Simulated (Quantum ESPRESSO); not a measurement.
# Carriers in GeCl2 (invented, fluorite type), part 5 of 6

Wanted: the gap, valleys, effective masses and constant-relaxation-time transport of GeCl2 (invented, fluorite type).

Quantum ESPRESSO 7.5; DFT LDA, scalar-relativistic, plane waves, PseudoDojo norm-conserving pseudopotentials.

So far, gap on the ground-state mesh (eV): step 2 (a first look on a coarse mesh) 1.72; step 3 (relaxing the structure) 2.26. The relaxed cell has a = 6.395 Å (conventional setting).

## 7. Search between mesh points

An extremum need not lie on a mesh point. Small steps around each candidate give slope and curvature, and a Newton step moves towards the true extremum.

Input file bands.in:

```
&control
  verbosity = 'high'
   calculation = 'bands'
   prefix = 'x'
   outdir = './tmp'
   pseudo_dir = './pseudo'
/
&system
  nbnd = 23
   ibrav = 0
   nat = 3
   ntyp = 2
   ecutwfc = 78.0
   occupations = 'fixed'
/
&electrons
  diago_full_acc = .true.
  diago_thr_init = 1.0d-9
   conv_thr = 1.0d-12
   mixing_beta = 0.7
   electron_maxstep = 100
/
ATOMIC_SPECIES
 Ge     72.6300  Ge.upf
 Cl     35.4500  Cl.upf
CELL_PARAMETERS angstrom
     0.000000000    3.197587237    3.197587237
     3.197587237    0.000000000    3.197587237
     3.197587237    3.197587237    0.000000000
ATOMIC_POSITIONS crystal
 Ge     0.000000000   0.000000000   0.000000000
 Cl     0.250000000   0.250000000   0.250000000
 Cl     0.750000000   0.750000000   0.750000000
K_POINTS crystal
 19
   0.000000000  0.187500000  0.187500000 1
   0.000000000  0.214563294  0.214563294 1
   0.027063294  0.187500000  0.214563294 1
   0.027063294  0.214563294  0.187500000 1
   0.019136639  0.206636639  0.225773277 1
  -0.019136639  0.206636639  0.187500000 1
   0.019136639  0.225773277  0.206636639 1
  -0.019136639  0.187500000  0.206636639 1
   0.038273277  0.206636639  0.206636639 1
   0.000000000  0.168363361  0.206636639 1
   0.000000000  0.160436706  0.160436706 1
  -0.027063294  0.187500000  0.160436706 1
  -0.027063294  0.160436706  0.187500000 1
  -0.019136639  0.168363361  0.149226723 1
   0.019136639  0.168363361  0.187500000 1
  -0.019136639  0.149226723  0.168363361 1
   0.019136639  0.187500000  0.168363361 1
  -0.038273277  0.168363361  0.168363361 1
   0.000000000  0.206636639  0.168363361 1
```

Command:

```bash
$ OMP_NUM_THREADS=1 mpirun -n 4 pw.x -nk 4 -in bands.in > bands.out
```

The log of the run:

```text
[banner, memory and clock lines left out]
Program PWSCF v.7.5

     Atomic positions and unit cell read from directory:
     ./tmp/x.save/

     Message from routine setup:
     using ibrav=0 with symmetry is DISCOURAGED, use correct ibrav instead

     G-vector sticks info

     bravais-lattice index     =            0
     lattice parameter (alat)  =       8.5455  a.u.
     unit-cell volume          =     441.2592 (a.u.)^3
     number of atoms/cell      =            3
     number of atomic types    =            2
     number of electrons       =        28.00
     number of Kohn-Sham states=           23
     kinetic-energy cutoff     =      78.0000  Ry
     charge density cutoff     =     312.0000  Ry
     Exchange-correlation= SLA  PW   NOGX NOGC
                           (   1   4   0   0   0   0   0)

     celldm(1)=   8.545476  celldm(2)=   0.000000  celldm(3)=   0.000000
     celldm(4)=   0.000000  celldm(5)=   0.000000  celldm(6)=   0.000000

     crystal axes: (cart. coord. in units of alat)
               a(1) = (   0.000000   0.707107   0.707107 )
               a(2) = (   0.707107   0.000000   0.707107 )
               a(3) = (   0.707107   0.707107   0.000000 )

     reciprocal axes: (cart. coord. in units 2 pi/alat)
               b(1) = ( -0.707107  0.707107  0.707107 )
               b(2) = (  0.707107 -0.707107  0.707107 )
               b(3) = (  0.707107  0.707107 -0.707107 )

     PseudoPot. # 1 for Ge read from file:
     ./pseudo/Ge.upf
     Pseudo is Norm-conserving + core correction, Zval = 14.0
     Using radial grid of 1524 points,  6 beta functions with:
                l(1) =   0
                l(2) =   0
                l(3) =   1
                l(4) =   1
                l(5) =   2
                l(6) =   2

     PseudoPot. # 2 for Cl read from file:
     ./pseudo/Cl.upf
     Pseudo is Norm-conserving + core correction, Zval =  7.0
     Using radial grid of 1016 points,  6 beta functions with:
                l(1) =   0
                l(2) =   0
                l(3) =   1
                l(4) =   1
                l(5) =   2
                l(6) =   2

     atomic species   valence    mass     pseudopotential
     Ge               14.00    72.63000     Ge( 1.00)
     Cl                7.00    35.45000     Cl( 1.00)

     48 Sym. Ops., with inversion, found

   Cartesian axes

     site n.     atom                  positions (alat units)
         1        Ge     tau(   1) = (   0.0000000   0.0000000   0.0000000  )
         2        Cl     tau(   2) = (   0.3535534   0.3535534   0.3535534  )
         3        Cl     tau(   3) = (   1.0606602   1.0606602   1.0606602  )

   Crystallographic axes

     site n.     atom                  positions (cryst. coord.)
         1        Ge     tau(   1) = (  0.0000000  0.0000000  0.0000000  )
         2        Cl     tau(   2) = (  0.2500000  0.2500000  0.2500000  )
         3        Cl     tau(   3) = (  0.7500000  0.7500000  0.7500000  )

     number of k points=    19
                       cart. coord. in units 2pi/alat
        k(    1) = (   0.2651650  -0.0000000   0.0000000), wk =   0.1052632
        k(    2) = (   0.3034383   0.0000000  -0.0000000), wk =   0.1052632
        k(    3) = (   0.2651650   0.0382733   0.0000000), wk =   0.1052632
        k(    4) = (   0.2651650   0.0000000   0.0382733), wk =   0.1052632
        k(    5) = (   0.2922283   0.0270633   0.0000000), wk =   0.1052632
        k(    6) = (   0.2922283  -0.0270633   0.0000000), wk =   0.1052632
        [...]

                       cryst. coord.
        k(    1) = (   0.0000000   0.1875000   0.1875000), wk =   0.1052632
        k(    2) = (  -0.0000000   0.2145633   0.2145633), wk =   0.1052632
        k(    3) = (   0.0270633   0.1875000   0.2145633), wk =   0.1052632
        k(    4) = (   0.0270633   0.2145633   0.1875000), wk =   0.1052632
        k(    5) = (   0.0191366   0.2066366   0.2257733), wk =   0.1052632
        k(    6) = (  -0.0191366   0.2066366   0.1875000), wk =   0.1052632
        [...]

     Dense  grid:    40857 G-vectors     FFT dimensions: (  50,  50,  50)

     Dynamical RAM for                 wfc:       1.80 MB

     Dynamical RAM for     wfc (w. buffer):       1.80 MB

     Dynamical RAM for           str. fact:       1.25 MB

     Dynamical RAM for           local pot:       0.00 MB

     Dynamical RAM for          nlocal pot:       4.23 MB

     Dynamical RAM for                qrad:       2.84 MB

     Dynamical RAM for          rho,v,vnew:       4.73 MB

     Dynamical RAM for           G-vectors:       2.65 MB

     Dynamical RAM for          h,s,v(r/c):       0.10 MB

     Dynamical RAM for          <psi|beta>:       0.02 MB

     Dynamical RAM for                 psi:       3.60 MB

     Dynamical RAM for                hpsi:       3.60 MB

     Dynamical RAM for      wfcinit/wfcrot:       3.62 MB

     The potential is recalculated from file :
     ./tmp/x.save/charge-density

     Starting wfcs are   17 randomized atomic wfcs +    6 random wfcs

     Band Structure Calculation
     Davidson diagonalization with overlap

     Computing kpt #:     1  of     5 on this pool

     Computing kpt #:     2  of     5 on this pool

     Computing kpt #:     3  of     5 on this pool

     Computing kpt #:     4  of     5 on this pool

     Computing kpt #:     5  of     5 on this pool

     ethr =  1.00E-09,  avg # of iterations = 38.5

     End of band structure calculation

          k = 0.2652-0.0000 0.0000 (  5105 PWs)   bands (ev):

   -19.0202 -19.0195 -19.0191 -19.0184 -19.0184  -9.8904  -8.1894  -0.9341
     1.4036   1.4036   2.7174   3.6724   3.7656   3.7656   7.3532   8.5450
     8.5450  13.2443  13.6692  14.3551  17.3935  17.3935  18.3136

          k = 0.3034 0.0000-0.0000 (  5109 PWs)   bands (ev):

   -19.0205 -19.0195 -19.0190 -19.0183 -19.0183  -9.8221  -8.2324  -1.1821
     1.2859   1.2859   2.9230   3.6988   3.8432   3.8432   7.3452   8.7796
     8.7796  13.3713  13.7296  14.6763  17.1475  17.1475  18.4319

          k = 0.2652 0.0383 0.0000 (  5103 PWs)   bands (ev):

   -19.0202 -19.0195 -19.0191 -19.0185 -19.0184  -9.8852  -8.1941  -0.9477
     1.4067   1.4194   2.7072   3.5167   3.7728   3.9003   7.3833   8.5382
     8.5613  13.2649  13.6792  14.3625  17.3188  17.3957  18.3926

          k = 0.2652 0.0000 0.0383 (  5103 PWs)   bands (ev):

   -19.0202 -19.0195 -19.0191 -19.0185 -19.0184  -9.8852  -8.1941  -0.9477
     1.4067   1.4194   2.7072   3.5167   3.7728   3.9003   7.3833   8.5382
     8.5613  13.2649  13.6792  14.3625  17.3188  17.3957  18.3926

     [... levels at further points cut ...]
          k = 0.2652-0.0271 0.0271 (  5104 PWs)   bands (ev):

   -19.0202 -19.0195 -19.0191 -19.0185 -19.0184  -9.8852  -8.1941  -0.9476
     1.4101   1.4159   2.7069   3.5259   3.7513   3.9128   7.3833   8.5490
     8.5505  13.2652  13.6789  14.3626  17.3369  17.3761  18.3928

     XML data file, pseudopotentials, collected wavefunctions
```

It took 8.7 s on 4 MPI ranks of Arm Neoverse V1, shared host; peak memory 0.08 GiB.

## 8. Locating the extrema

Input file bands.in:

```
&control
  verbosity = 'high'
   calculation = 'bands'
   prefix = 'x'
   outdir = './tmp'
   pseudo_dir = './pseudo'
/
&system
  nbnd = 23
   ibrav = 0
   nat = 3
   ntyp = 2
   ecutwfc = 78.0
   occupations = 'fixed'
/
&electrons
  diago_full_acc = .true.
  diago_thr_init = 1.0d-9
   conv_thr = 1.0d-12
   mixing_beta = 0.7
   electron_maxstep = 100
/
ATOMIC_SPECIES
 Ge     72.6300  Ge.upf
 Cl     35.4500  Cl.upf
CELL_PARAMETERS angstrom
     0.000000000    3.197587237    3.197587237
     3.197587237    0.000000000    3.197587237
     3.197587237    3.197587237    0.000000000
ATOMIC_POSITIONS crystal
 Ge     0.000000000   0.000000000   0.000000000
 Cl     0.250000000   0.250000000   0.250000000
 Cl     0.750000000   0.750000000   0.750000000
K_POINTS crystal
 19
   0.000000000  0.210381668  0.210381668 1
   0.000000000  0.219402766  0.219402766 1
   0.009021098  0.210381668  0.219402766 1
   0.009021098  0.219402766  0.210381668 1
   0.006378880  0.216760548  0.223139427 1
  -0.006378880  0.216760548  0.210381668 1
   0.006378880  0.223139427  0.216760548 1
  -0.006378880  0.210381668  0.216760548 1
   0.012757759  0.216760548  0.216760548 1
   0.000000000  0.204002788  0.216760548 1
   0.000000000  0.201360570  0.201360570 1
  -0.009021098  0.210381668  0.201360570 1
  -0.009021098  0.201360570  0.210381668 1
  -0.006378880  0.204002788  0.197623909 1
   0.006378880  0.204002788  0.210381668 1
  -0.006378880  0.197623909  0.204002788 1
   0.006378880  0.210381668  0.204002788 1
  -0.012757759  0.204002788  0.204002788 1
   0.000000000  0.216760548  0.204002788 1
```

The log of the run:

```text
[banner, memory and clock lines left out]
Program PWSCF v.7.5

     Atomic positions and unit cell read from directory:
     ./tmp/x.save/

     Message from routine setup:
     using ibrav=0 with symmetry is DISCOURAGED, use correct ibrav instead

     G-vector sticks info

     bravais-lattice index     =            0
     lattice parameter (alat)  =       8.5455  a.u.
     unit-cell volume          =     441.2592 (a.u.)^3
     number of atoms/cell      =            3
     number of atomic types    =            2
     number of electrons       =        28.00
[...]
k = 0.2975 0.0128-0.0000 (  5107 PWs)   bands (ev):

[...]
8.7443  13.3530  13.7266  14.6242  17.1786  17.1843  18.4123

          k = 0.2975 0.0000 0.0128 (  5107 PWs)   bands (ev):

[...]
8.7443  13.3530  13.7266  14.6242  17.1786  17.1843  18.4123

     [... levels at further points cut ...]
          k = 0.2975-0.0090 0.0090 (  5104 PWs)   bands (ev):

   -19.0205 -19.0195 -19.0190 -19.0183 -19.0183  -9.8325  -8.2262  -1.1448
     1.3046   1.3052   2.8890   3.6718   3.8296   3.8546   7.3485   8.7430
     8.7431  13.3530  13.7266  14.6242  17.1814  17.1816  18.4123

     XML data file, pseudopotentials, collected wavefunctions
```

Run time: 9.2 s. Hardware: 4 MPI ranks; peak memory 0.08 GiB.

(Part 5 of 6 ends here.)

[Launcher and loader lines and one remark on files are left out of these logs.]

[Logs are printed without paths, hosts, clocks, repeated set-up lines and the standing remarks that a program may print on its own settings, such as how far it seeks lower states.]

[Hosts, paths, dates, database ids (printed as entryN), source tags and the programs' standing remarks are cut or masked in the printed files.]
